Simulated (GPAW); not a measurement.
## Magnetic state of free-standing square Fe monolayer, spacing 3.024 A from several starts

Wanted: the moments of free-standing square Fe monolayer, spacing 3.024 A and the energy of each order that was tried.

Main program and level: GPAW 26.7.0; LDA; plane waves with GPAW's PAW setups, scalar-relativistic.

## Step 1: Starting point

The cell holds 1 atom: 1 Fe. Its edges and angles: a = 3.024 Å, b = 3.024 Å, c = 14.000 Å, α = 90.0°, β = 90.0°, γ = 90.0°. model lattice. Vacuum lies along c.

## Step 2: Order 1, typed as ferro +

The parallel start comes first: it fits the smallest cell, keeps the most symmetry and shows whether parallel moments form.

order1.py

```python
import json
import numpy as np
from ase import Atoms
from ase.parallel import paropen, parprint
from gpaw import GPAW

atoms = Atoms(['Fe'],
    cell=[[3.024, 0.0, 0.0],
         [0.0, 3.024, 0.0],
         [0.0, 0.0, 14.0]],
    scaled_positions=[[0.0, 0.0, 0.5]],
    pbc=True,
    magmoms=[2.8])
atoms.calc = GPAW(mode={'name': 'pw', 'ecut': 550},
    xc='LDA',
    kpts={'size': (10, 10, 1), 'gamma': True},
    occupations={'name': 'fermi-dirac', 'width': 0.05},
    convergence={'density': 0.0001, 'energy': 1e-05},
    maxiter=200,
    symmetry={'tolerance': 1e-4},
    txt='order1.txt')
e = atoms.get_potential_energy(force_consistent=True)
res = {'free_energy': e, 'energy_sigma0': atoms.get_potential_energy(), 'fermi_energy': atoms.calc.get_fermi_level()}
res['moments'] = atoms.get_magnetic_moments().tolist()
res['total'] = atoms.get_magnetic_moment()
parprint('site moments (muB):', np.round(res['moments'], 3))
parprint(f"total moment: {res['total']:.3f} muB")
parprint(f'free energy: {e:.6f} eV')
atoms.calc.write('order1.gpw')
with paropen('results.json', 'w') as f:
    json.dump(res, f)
```

The run is started by

```console
OMP_NUM_THREADS=1 python3 order1.py > order1.log
```

The program printed:

```text
site moments (muB): [3.112]
total moment: 3.379 muB
free energy: -6.106757 eV

--- order1.txt ---
Input parameters:
  mode=PW(ecut=550),
  convergence={'density': 0.0001, 'energy': 1e-05},
  kpts=MonkhorstPack(size=(10, 10, 1), gamma=True),
  maxiter=200,
  occupations=Occupations(name='fermi-dirac', width=0.05),
  symmetry=Symmetry(tolerance=0.0001),
  xc=XC(name='LDA')

Diagonalizing LCAO Hamiltonian
Converting LCAO to pw mode
   .------.
  /|      |
 * |      |
 | |      |
 | |      |
 | |      |
 | |      |
 | |      |
 | |      |
 | |      |
 Fe|      |
 | |      |
 | |      |
 | |      |
 | |      |
 | |      |
 | |      |
 | .------.
 |/      /
 *------*

Atoms  # Å, Bohr magnetons
|   | symbol |        x |        y |        z |    initial magnetic moments |
|---|--------|----------|----------|----------|-----------------------------|
| 0 |     Fe | 0.000000 | 0.000000 | 7.000000 | ( 0.0000,  0.0000,  2.8000) |

Unit cell  # Å
| periodic |        x |        y |         z |   lengths |    angles |
|----------|----------|----------|-----------|-----------|-----------|
|      yes | 3.024000 | 0.000000 |  0.000000 |  3.024000 | 90.000000 |
|      yes | 0.000000 | 3.024000 |  0.000000 |  3.024000 | 90.000000 |
|      yes | 0.000000 | 0.000000 | 14.000000 | 14.000000 | 90.000000 |

Number of symmetries: 16

BZ-sampling:
  Number of BZ points: 100
  Number of IBZ points: 21

  Monkhorst-Pack size: [10, 10, 1]
  Monkhorst-Pack shift: [0.05, 0.05, 0.0]

K-points  # in reciprocal-cell coordinates
|     |                                coordinates |     weight |
|-----|--------------------------------------------|------------|
|   0 | (  0.00000000,   0.00000000,   0.00000000) | 0.01000000 |
|   1 | (  0.10000000,   0.00000000,   0.00000000) | 0.04000000 |
|   2 | (  0.10000000,   0.10000000,   0.00000000) | 0.04000000 |
|   3 | (  0.20000000,   0.00000000,   0.00000000) | 0.04000000 |
|   4 | (  0.20000000,   0.10000000,   0.00000000) | 0.08000000 |
|   5 | (  0.20000000,   0.20000000,   0.00000000) | 0.04000000 |
|   6 | (  0.30000000,   0.00000000,   0.00000000) | 0.04000000 |
|   7 | (  0.30000000,   0.10000000,   0.00000000) | 0.08000000 |
|   8 | (  0.30000000,   0.20000000,   0.00000000) | 0.08000000 |
|   9 | (  0.30000000,   0.30000000,   0.00000000) | 0.04000000 |
| ... |                                            |            |
|  20 | (  0.50000000,   0.50000000,   0.00000000) | 0.01000000 |

Plane wave coefficients: 3792
Cutoff: 550.0 eV

Spin-components: 2 (collinear spins)
Bands:           9
Projectors:      6
Spin-degeneracy: 1
Datatype:        complex128

Parallelization:
  kpt:    1
  domain: 1
  band:   1

Density:
  Valence electrons: 8.0
  Components: 2
  Grid points: [18 18 80]
  Charge: 0.0  # |e|

Potential:
  Grid points: [18 18 80]

species:
  Fe:
    name:    Iron
    Z:       26.0
    valence: 8
    core:    18
    charge:  0.0  # [|e|]
    compensation charges:
      type: gauss
      rc: 0.33  # [Å]
      lmax: 2
    cutoffs:
      filter: 2.06  # [Å]
      core: 2.67  # [Å]
    projectors
    | kind |    occ | energy [eV] | rcut [Å] |
    |------|--------|-------------|----------|
    |   4s |  2.000 |      -5.481 |    1.164 |
    |   4p |  0.000 |      -1.431 |    1.058 |
    |   3d |  6.000 |      -7.753 |    1.058 |
    |    s |        |      21.730 |    1.164 |
    |    p |        |      25.780 |    1.058 |
    |    d |        |      19.459 |    1.058 |

    Using partial waves for Fe as LCAO basis

Reference energy: -34557.939371  # eV

eigensolver:
  PPCG
  Converge bands: occupied
  niter=2

density mixing:
  MSR1-Mixer
  Pratt-step length: 0.05
  Maximum mixing coefficient: 0.75
  Old densities: 10
  SVD Regularization: 0.005
  Good broyden scale: 1.0
  Trust region scale: 1.0
  Backstep threshold: 4.0
  History deletion threshold: 6.0
  Fourier metric: weight=20.0, sigma=0.015

occupation numbers:
  Fermi-Dirac:
    width: 0.0500  # eV

poisson solver:
  ecut: 4400.0  # eV

xc functional:
  name: None

convergence criteria:
- Maximum integral of absolute [dens]ity change: 0.0001 electrons / valence electron
- Maximum [total energy] change in last 3 cyles: 1e-05 eV / valence electron
- Maximum integral of absolute [eigenst]ate change: 4e-08 eV^2 / valence electron
maximum number of iterations: 200

SCF iterations
|iter     |      energy | eigst |  dens |  magmom |
|---------|-------------|-------|-------|---------|
|iter:   1|       0s |   -6.500477 | -0.11 |       |  +2.8044|
|iter:   2|       0s |   -6.253736 | -1.15 | -0.66 |  +2.8101|
|iter:   3|       1s |   -6.041827 | -0.95 | -0.76 |  +2.9567|
|iter:   4|       2s |   -6.068669 | -1.77 | -1.01 |  +3.1650|
|iter:   5|       3s |   -6.088785 | -2.33 | -1.34 |  +3.3422|
|iter:   6|       4s |   -6.091352 | -2.88 | -1.84 |  +3.3926|
|iter:   7|       4s |   -6.091689 | -3.66 | -2.33 |  +3.3824|
|iter:   8|       5s |   -6.091886 | -4.05 | -2.66 |  +3.3770|
|iter:   9|       6s |   -6.091955 | -4.51 | -3.16 |  +3.3788|
|iter:  10|       7s |   -6.091968 | -4.80 | -3.69 |  +3.3791|
|iter:  11|       8s |   -6.091970c| -5.04 | -3.99 |  +3.3794|
|iter:  12|       8s |   -6.091972c| -5.37 | -4.45c|  +3.3793|
|iter:  13|       9s |   -6.091973c| -5.56 | -4.86c|  +3.3793|
|iter:  14|      10s |   -6.091973c| -5.81 | -5.34c|  +3.3793|
|iter:  15|      10s |   -6.091973c| -6.08 | -5.39c|  +3.3793|
|iter:  16|      11s |   -6.091973c| -6.33 | -5.46c|  +3.3793|
|iter:  17|      12s |   -6.091973c| -6.53 | -5.80c|  +3.3793|
|iter:  18|      12s |   -6.091973c| -6.76 | -5.98c|  +3.3793|
|iter:  19|      13s |   -6.091973c| -6.96 | -6.01c|  +3.3793|
|iter:  20|      13s |   -6.091973c| -7.18 | -6.04c|  +3.3793|
|iter:  21|      14s |   -6.091973c| -7.37 | -6.37c|  +3.3793|
|iter:  22|      14s |   -6.091973c| -7.54c| -6.21c|  +3.3793|

Converged in 22 steps
Energy contributions relative to reference atoms: (reference = -34557.939371)

Energy contributions:
  Kinetic:           8.138011
  Coulomb:          -6.816534
  Zero:             -0.052212
  External:          0.000000
  Xc:               -7.346454
  Entropy:          -0.029567
  Spinorbit:         0.000000
  ----------------------------
  Free energy:      -6.106757
  Extrapolated:     -6.091973

dipole moment: (-7.323740, -7.323740, -0.000070)  # |e|*Ang

Total magnetic moment: (0.000000, 0.000000, 3.379272)

Local magnetic moments
|        x |        y |        z |
|----------|----------|----------|
| 0.000000 | 0.000000 | 3.111762 |  # Fe   0

Fermi level: -2.825
Eigenvalues  # (at kpt = [0.000, 0.000, 0.000])
| band index |      eig [eV] | occ [0-1] |      eig [eV] | occ [0-1] |
|------------|---------------|-----------|---------------|-----------|
|          0 |        -7.069 |     1.000 |        -6.324 |     1.000 |
|          1 |        -5.807 |     1.000 |        -3.417 |     1.000 |
|          2 |        -5.733 |     1.000 |        -2.857 |     0.653 |
|          3 |        -5.133 |     1.000 |        -2.235 |     0.000 |
|          4 |        -5.133 |     1.000 |        -2.235 |     0.000 |
|          5 |        -4.818 |     1.000 |        -1.760 |     0.000 |
|          6 |        -2.101 |     0.000 |        -1.690 |     0.000 |
|          7 |         0.989 |     0.000 |         1.093 |     0.000 |
|          8 |         2.197 |     0.000 |         2.269 |     0.000 |

No gap
No difference between direct/indirect transitions
```

Run time: 18 s. Hardware: 1 MPI rank of AMD EPYC 9R45, shared host; peak memory 0.22 GiB.

Read from the output:

| Quantity | Value |
| --- | --- |
| magnetization | 3.379 μB |
| final state | ferromagnetic |
| largest moment | 3.112 μB |

After 22 cycles the largest moment stands at 3.11 μB.

(Part 1 of 2 ends here.)

[Logs and program files are shortened in this print: banners, set-up blocks, solver, clock and traceback lines can be left out without a mark of their own.]

[Logs are printed without paths, hosts, clocks, repeated set-up lines and the standing remarks that a program may print on its own settings, such as how far it seeks lower states.]

[Hosts, paths, dates, database ids (printed as entryN), source tags and the programs' standing remarks are cut or masked in the printed files.]

[Where a cell is said to come from a database of computed structures, the database is the Materials Project.]
